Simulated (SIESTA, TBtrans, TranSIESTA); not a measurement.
# Green-function transport: Pd(111) with the stacking steps - + + -, part 3 of 4

A study of how the conductance of Pd(111) with the stacking steps - + + - changes with the level of theory. The current runs along the third cell vector; the first and last atoms are layers of the leads.

SIESTA 5.4.2, TranSIESTA 5.4.2 and TBtrans 5.4.2; PBE, numerical atomic orbitals (DZP), PseudoDojo norm-conserving files converted to PSML; other levels are named step by step (the session's first sound run).

So far, conductance (G₀): step 4 (transmission at zero bias, case PBE, DZP) 0.695; step 6 (case periodic cell) 0.691; step 8 (case basis SZP) 0.683. Also open channels of the lead: step 4 1.39; step 6 1.39.

In doubt: a PseudoDojo file used here is known to give poor structures and forces (steps 9, 10, 11, 12), which bears on pressures, cells, forces and phonons.

### 9. Self-consistent junction, 0 V, case energy shift 0.02 Ry

This step: PBE, numerical atomic orbitals (DZP), PseudoDojo norm-conserving files converted to PSML; open system by non-equilibrium Green functions (TranSIESTA 5.4.2).

Changed here: energy shift 0.02 Ry. The energy shift sets how far the orbitals reach: a smaller one gives longer tails, which matter for tunnelling. The electrode was run again at this level first.

DEV.fdf reads:

```
SystemLabel DEV
NumberOfAtoms 16
NumberOfSpecies 1
%block ChemicalSpeciesLabel
  1 46 Pd
%endblock ChemicalSpeciesLabel
LatticeConstant 1.0 Ang
%block LatticeVectors
  2.786001 0.000000 0.000000
  1.393000 2.412747 0.000000
  0.000000 0.000000 36.396161
%endblock LatticeVectors
AtomicCoordinatesFormat Ang
%block AtomicCoordinatesAndAtomicSpecies
  0.000000 0.000000 1.137380 1
  1.393000 0.804249 3.412140 1
  2.786001 1.608498 5.686900 1
  0.000000 0.000000 7.961660 1
  1.393000 0.804249 10.236420 1
  2.786001 1.608498 12.511180 1
  1.393000 0.804249 14.785940 1
  2.786001 1.608498 17.060700 1
  0.000000 0.000000 19.335461 1
  2.786001 1.608498 21.610221 1
  0.000000 0.000000 23.884981 1
  1.393000 0.804249 26.159741 1
  2.786001 1.608498 28.434501 1
  0.000000 0.000000 30.709261 1
  1.393000 0.804249 32.984021 1
  2.786001 1.608498 35.258781 1
%endblock AtomicCoordinatesAndAtomicSpecies
XC.Functional GGA
XC.Authors PBE
PAO.BasisSize DZP
PAO.EnergyShift 0.02 Ry
PAO.SplitNorm 0.15
Mesh.Cutoff 300 Ry
ElectronicTemperature 300 K
Spin non-polarized
MaxSCFIterations 200
SCF.MustConverge true
SCF.DM.Tolerance 0.002
SCF.H.Tolerance 0.03 eV
TS.SCF.DM.Tolerance 0.0001
TS.SCF.H.Tolerance 2.205e-04 Ry
SCF.Mixer.Method Pulay
SCF.Mixer.Weight 0.05
SCF.Mixer.History 10
WriteMullikenPop 1
%block kgrid.MonkhorstPack
  10 0 0 0.0
  0 10 0 0.0
  0 0 2 0.0
%endblock kgrid.MonkhorstPack
%block TS.Elecs
  Left
  Right
%endblock TS.Elecs
%block TS.Elec.Left
  HS ELEC.TSHS
  DM-init bulk
  chemical-potential Left
  semi-inf-direction -A3
  electrode-position 1
  bulk true
  Eta 0.0001 eV
  Out-of-core true
  tbt.Out-of-core false
%endblock TS.Elec.Left
%block TS.Elec.Right
  HS ELEC.TSHS
  DM-init bulk
  chemical-potential Right
  semi-inf-direction +A3
  electrode-position end -1
  bulk true
  Eta 0.0001 eV
  Out-of-core true
  tbt.Out-of-core false
%endblock TS.Elec.Right
%block TS.ChemPots
  Left
  Right
%endblock TS.ChemPots
%block TS.ChemPot.Left
  mu V/2
  contour.eq
    begin
      C-Left
      T-Left
    end
%endblock TS.ChemPot.Left
%block TS.Contour.C-Left
  part circle
  from -110.0 eV + V/2 to -10 kT + V/2
  points 40
  method g-legendre
%endblock TS.Contour.C-Left
%block TS.Contour.T-Left
  part tail
  from prev to inf
  points 10
  method g-fermi
%endblock TS.Contour.T-Left
%block TS.ChemPot.Right
  mu -V/2
  contour.eq
    begin
      C-Right
      T-Right
    end
%endblock TS.ChemPot.Right
%block TS.Contour.C-Right
  part circle
  from -110.0 eV - V/2 to -10 kT - V/2
  points 40
  method g-legendre
%endblock TS.Contour.C-Right
%block TS.Contour.T-Right
  part tail
  from prev to inf
  points 10
  method g-fermi
%endblock TS.Contour.T-Right
TS.Elecs.Neglect.Principal true
TS.Contours.Eq.Pole 2.5 eV
%block TS.Contours.nEq
  neq
%endblock TS.Contours.nEq
%block TS.Contour.nEq.neq
  part line
  from -|V|/2 - 5 kT to |V|/2 + 5 kT
  delta 0.02 eV
  method mid-rule
%endblock TS.Contour.nEq.neq
Diag.ParallelOverK true
SaveElectrostaticPotential true
DM.UseSaveDM true
SolutionMethod transiesta
TS.Voltage 0 eV
TS.SCF.dQ.Converge false
TS.Contours.nEq.Eta 0.005 eV
```

The run is started by

```bash
$ OMP_NUM_THREADS=1 mpirun -n 4 siesta DEV.fdf > short.scf0.out
```

Log:

```text
[...]
initatomlists: Number of atoms, orbitals, and projectors:     16   304   288
siesta: k-grid: Number of k-points = 116
ts: Voltage                                         =    0.0000 Volts
Attempting to read DM, EDM from TSDE file... Failed...
Attempting to read DM from file... Failed...
InitMesh: MESH = 30 x 30 x 384 = 345600
[...]
iscf     Eharris(eV)        E_KS(eV)     FreeEng(eV)     dDmax    Ef(eV) dHmax(eV)
[...]
ts-scf:   16   -66580.621265   -66580.640901   -66580.640901  0.000124 -4.675392  0.007326
[...]
ts-scf:   18   -66580.632415   -66580.642837   -66580.642837  0.000079 -4.675392  0.003113
ts-q:   179.681    53.681     0.320    53.681     0.319  0.899E-03
ts-scf:   19   -66580.640196   -66580.641501   -66580.641501  0.000014 -4.675392  0.002151
[...]
SCF Convergence by DM+H criterion
max |DM_out - DM_in|         :     0.0000141068
max |H_out - H_in|      (eV) :     0.0021506331
     Q(TS) - Q(dev)          :     0.0008989090
SCF cycle converged after 19 iterations
Total charge                  [Q]  :    288.00090
Excess charge                [dQ]  :  8.98909E-04
siesta:         Total =  -58959.573823
siesta:         Fermi =      -4.675392
Job completed
```

The job ended after 3.7 min (4 MPI ranks of Arm Neoverse V1, shared host; peak memory 0.97 GiB).

The open region is not held to a fixed charge; it ends 9.0e-4 electron over neutrality, which is small.

### 10. T(E) at 0 V, case energy shift 0.02 Ry

This step: PBE, numerical atomic orbitals (DZP), PseudoDojo norm-conserving files converted to PSML; open system by non-equilibrium Green functions (TBtrans 5.4.2).

TBT.fdf reads:

```
TS.Voltage 0 eV
%block TBT.k
  18 0 0 0.0
  0 18 0 0.0
  0 0 1 0.0
%endblock TBT.k
%block TBT.Contour.line
  from -1.02 eV to 1.02 eV
  delta 0.04 eV
  method mid-rule
%endblock TBT.Contour.line
TBT.T.Bulk true
TBT.DOS.Gf true
TBT.T.Eig 0
TBT.Elecs.Eta 0.0001 eV
%include DEV.fdf
```

The run is started by

```bash
$ OMP_NUM_THREADS=1 mpirun -n 4 tbtrans TBT.fdf > short.tbt0.out
```

Log:

```text
[set-up: chosen lines alone; mixer, timer, moment and ruler lines and repeats of a warning are left out throughout]
                           *  WELCOME TO TBtrans  *
reinit: Reading from file TBT.fdf
reinit: System Label: DEV
tbt: Number of transport k-points = 164
tbt: Electronic temperature (reference)             =  300.0000 K
tbt: No applied bias
tbt:           >> Electrodes <<
tbt: >> Left
tbt:   Chemical shift                               =    0.000000 eV
tbt:   Electronic temperature                       =  300.000000 K
[...]
tbt:   Electronic temperature                       =  300.000000 K
tbt:   Electrode self-energy imaginary Eta          =  0.1000E-03 eV
ts:              >> TBtrans contour <<
 Left principal cell is perfect!
 Right principal cell is perfect!
Region (10): [A]-device
  [ 4 -- 13 ]
  [ 1 -- 3 ]
  [ 4 -- 6 ]
  [ 14 -- 16 ]
  [ 11 -- 13 ]
Region (4): [TRI] device region
tbt: [memory] sum of electrode and sparse: 5.346 MB
tbt: Estimated file size of DEV.TBT.nc: 9.805 MB
[...]
Currents (ensure entire Fermi function window):
Left -> Right, V [V] / I [A]:  0.00000     V /  0.00000     A
Left -> Right, V [V] / P [W]:  0.00000     V /  0.00000     W
```

It took 53 s on 4 MPI ranks; peak memory 0.23 GiB.

One spin. Transmission against energy, zero at the Fermi level:

energy (eV), transmission and a bar from the least value:
```
   -1.000       1.23 ######################
   -0.920       1.28 ########################
   -0.800       1.42 ###########################
   -0.720       1.49 #############################
   -0.680       1.52 ##############################
   -0.600       1.49 #############################
   -0.520       1.40 ###########################
   -0.440       1.37 ##########################
   -0.320       1.29 ########################
   -0.240       1.40 ###########################
   -0.160       1.29 ########################
   -0.040       0.75 #########
    0.000       0.69 ########
    0.040       0.65 #######
    0.160       0.45 #
    0.240       0.41 
    0.320       0.42 
    0.440       0.50 ###
    0.520       0.47 ##
    0.600       0.49 ##
    0.720       0.51 ###
    0.800       0.52 ###
    0.920       0.52 ###
    1.000       0.52 ###
```

The conductance is 0.704 G0, 1.3 % over that of the case PBE, DZP. By hand: Mott's formula S = −(π²k²T/3e) d ln T/dE has the factor 7.33 µV/K × eV at 300 K; T(−0.05 eV) = 0.7740 and T(+0.05 eV) = 0.6441 give a slope of -1.84 per eV and S ≈ 13.5 µV/K, against 17.9 from the full integral. Per area that is a resistance of 0.00123 Ω µm², or 0.613 fΩ m² once the contact resistance of the lead's 1.399 channels (thermal mean) is taken off.

### 11. The junction at zero bias, case basis DZ

This step: PBE, numerical atomic orbitals (DZ), PseudoDojo norm-conserving files converted to PSML; open system by non-equilibrium Green functions (TranSIESTA 5.4.2).

Changed here: basis DZ. A smaller basis is cheaper as a rule and a larger one more complete; the conductance shows what that is worth. The electrode was run again at this level first.

DEV.fdf: that of step 9 with these lines changed.

```diff
@@ -33,4 +33,4 @@
 XC.Authors PBE
-PAO.BasisSize DZP
-PAO.EnergyShift 0.02 Ry
+PAO.BasisSize DZ
+PAO.EnergyShift 0.01 Ry
 PAO.SplitNorm 0.15
```

The run is started by

```bash
$ OMP_NUM_THREADS=1 mpirun -n 4 siesta DEV.fdf > dz.scf0.out
```

Log:

```text
[...]
initatomlists: Number of atoms, orbitals, and projectors:     16   256   288
siesta: k-grid: Number of k-points = 116
ts: Voltage                                         =    0.0000 Volts
Attempting to read DM, EDM from TSDE file... Failed...
Attempting to read DM from file... Failed...
InitMesh: MESH = 30 x 30 x 384 = 345600
[...]
iscf     Eharris(eV)        E_KS(eV)     FreeEng(eV)     dDmax    Ef(eV) dHmax(eV)
[...]
ts-scf:   14   -66592.178586   -66592.178568   -66592.178568  0.000023 -5.496688  0.015749
[...]
ts-scf:   16   -66592.181595   -66592.181890   -66592.181890  0.000392 -5.496688  0.004670
ts-q:   180.235    54.238    -0.236    54.238    -0.237  0.508E-03
ts-scf:   17   -66592.183725   -66592.182805   -66592.182805  0.000081 -5.496688  0.002147
[...]
SCF Convergence by DM+H criterion
max |DM_out - DM_in|         :     0.0000809825
max |H_out - H_in|      (eV) :     0.0021469111
     Q(TS) - Q(dev)          :     0.0005079327
SCF cycle converged after 17 iterations
Total charge                  [Q]  :    288.00051
Excess charge                [dQ]  :  5.07933E-04
siesta:         Total =  -58964.436426
siesta:         Fermi =      -5.496688
Job completed
```

Wall time 1.8 min (4 MPI ranks); peak memory 0.88 GiB.

The open region is not held to a fixed charge; it ends 5.1e-4 electron over neutrality, which is small.

### 12. Transmission at zero bias, case basis DZ

This step: PBE, numerical atomic orbitals (DZ), PseudoDojo norm-conserving files converted to PSML; open system by non-equilibrium Green functions (TBtrans 5.4.2).

TBT.fdf is that of step 10.

The run is started by

```bash
$ OMP_NUM_THREADS=1 mpirun -n 4 tbtrans TBT.fdf > dz.tbt0.out
```

Log:

```text
[set-up: chosen lines alone; mixer, timer, moment and ruler lines and repeats of a warning are left out throughout]
                           *  WELCOME TO TBtrans  *
reinit: Reading from file TBT.fdf
reinit: System Label: DEV
tbt: Number of transport k-points = 164
tbt: Electronic temperature (reference)             =  300.0000 K
tbt: No applied bias
tbt:           >> Electrodes <<
tbt: >> Left
tbt:   Chemical shift                               =    0.000000 eV
tbt:   Electronic temperature                       =  300.000000 K
[...]
tbt:   Electronic temperature                       =  300.000000 K
tbt:   Electrode self-energy imaginary Eta          =  0.1000E-03 eV
ts:              >> TBtrans contour <<
 Left principal cell is perfect!
 Right principal cell is perfect!
Region (10): [A]-device
  [ 4 -- 13 ]
  [ 1 -- 3 ]
  [ 4 -- 6 ]
  [ 14 -- 16 ]
  [ 11 -- 13 ]
Region (5): [TRI] device region
tbt: [memory] sum of electrode and sparse: 3.033 MB
tbt: Estimated file size of DEV.TBT.nc: 8.273 MB
[...]
Currents (ensure entire Fermi function window):
Left -> Right, V [V] / I [A]:  0.00000     V /  0.00000     A
Left -> Right, V [V] / P [W]:  0.00000     V /  0.00000     W
```

Elapsed: 32 s, on 4 MPI ranks; peak memory 0.23 GiB.

One spin. The transmission by energy, zero at the Fermi level:

energy (eV), transmission and a bar from the least value:
```
   -1.000       1.42 #########################
   -0.960       1.40 #########################
   -0.880       1.39 ########################
   -0.840       1.42 #########################
   -0.800       1.49 ###########################
   -0.720       1.61 ##############################
   -0.680       1.62 ##############################
   -0.640       1.62 ##############################
   -0.560       1.54 ############################
   -0.520       1.49 ###########################
   -0.440       1.42 #########################
   -0.400       1.39 ########################
   -0.360       1.35 #######################
   -0.280       1.41 #########################
   -0.240       1.37 ########################
   -0.200       1.41 #########################
   -0.120       1.01 ###############
   -0.080       0.83 ###########
   -0.040       0.69 #######
    0.000       0.67 #######
    0.040       0.62 ######
    0.080       0.60 #####
    0.120       0.44 #
    0.200       0.40 
    0.240       0.40 
    0.280       0.41 
    0.360       0.43 #
    0.400       0.45 #
    0.440       0.50 ###
    0.520       0.49 ##
    0.560       0.49 ##
    0.640       0.49 ##
    0.680       0.50 ###
    0.720       0.51 ###
    0.800       0.51 ###
    0.840       0.52 ###
    0.880       0.52 ###
    0.960       0.52 ###
    1.000       0.52 ###
```

The conductance is 0.671 G0, 3.4 % under that of the case PBE, DZP. Per area that is a resistance of 0.00129 Ω µm², or 0.667 fΩ m² once the contact resistance of the lead's 1.388 channels (thermal mean) is taken off.

### 13. Levels compared

This step: transmission of one junction over levels of basis, functional and code, with cost (SIESTA post-processed).

The levels are set side by side. They share one geometry, unless a row names other leads, so they differ by the settings that each row names.

Times from shared hosts. Ladder, by row:

```csv
level,program,"T at E_F, sum over listed spins",conductance (G0),r.m.s. of T(E) from the first row,"core-minutes, all zero-bias steps"
"PBE, DZP",TBtrans,0.6792,0.6949,0,42.6
periodic cell,TBtrans,0.6799,0.6914,0.002685,11.41
basis SZP,TBtrans,0.6801,0.6834,0.03538,7.84
energy shift 0.02 Ry,TBtrans,0.6871,0.7039,0.01867,19.05
basis DZ,TBtrans,0.6656,0.6713,0.06637,9.58
```

1e-10 stands for smaller values and for energies where a level's lead has no channel. Transmission against energy, zero at the Fermi level:

```csv
energy (eV),"PBE, DZP",periodic cell,basis SZP,energy shift 0.02 Ry,basis DZ
-1.000,1.25,1.25,1.30,1.23,1.42
-0.920,1.27,1.28,1.32,1.28,1.43
-0.800,1.39,1.39,1.36,1.42,1.49
-0.720,1.52,1.52,1.49,1.49,1.61
-0.680,1.50,1.50,1.55,1.52,1.62
-0.600,1.49,1.49,1.50,1.49,1.62
-0.520,1.39,1.39,1.46,1.40,1.49
-0.400,1.30,1.30,1.31,1.30,1.39
-0.280,1.35,1.35,1.26,1.37,1.41
-0.200,1.38,1.38,1.33,1.40,1.41
-0.120,1.04,1.03,1.08,1.04,1.01
0.000,0.679,0.680,0.680,0.687,0.666
0.120,0.466,0.467,0.499,0.469,0.444
0.200,0.403,0.403,0.384,0.409,0.398
0.280,0.409,0.410,0.385,0.427,0.408
0.400,0.425,0.427,0.412,0.468,0.453
0.520,0.476,0.476,0.456,0.474,0.491
0.600,0.484,0.485,0.490,0.490,0.484
0.680,0.499,0.499,0.499,0.505,0.500
0.800,0.514,0.514,0.498,0.517,0.515
0.920,0.520,0.520,0.510,0.521,0.519
1.000,0.521,0.521,0.516,0.524,0.520
```

(Part 3 of 4 ends here.)

[Logs are printed without paths, hosts, clocks, repeated set-up lines and the standing remarks that a program may print on its own settings, such as how far it seeks lower states.]

[Hosts, paths, dates, database ids (printed as entryN), source tags and the programs' standing remarks are cut or masked in the printed files.]

[The hand estimate by Mott's formula is printed only where it lies within 25 % of the full integral.]
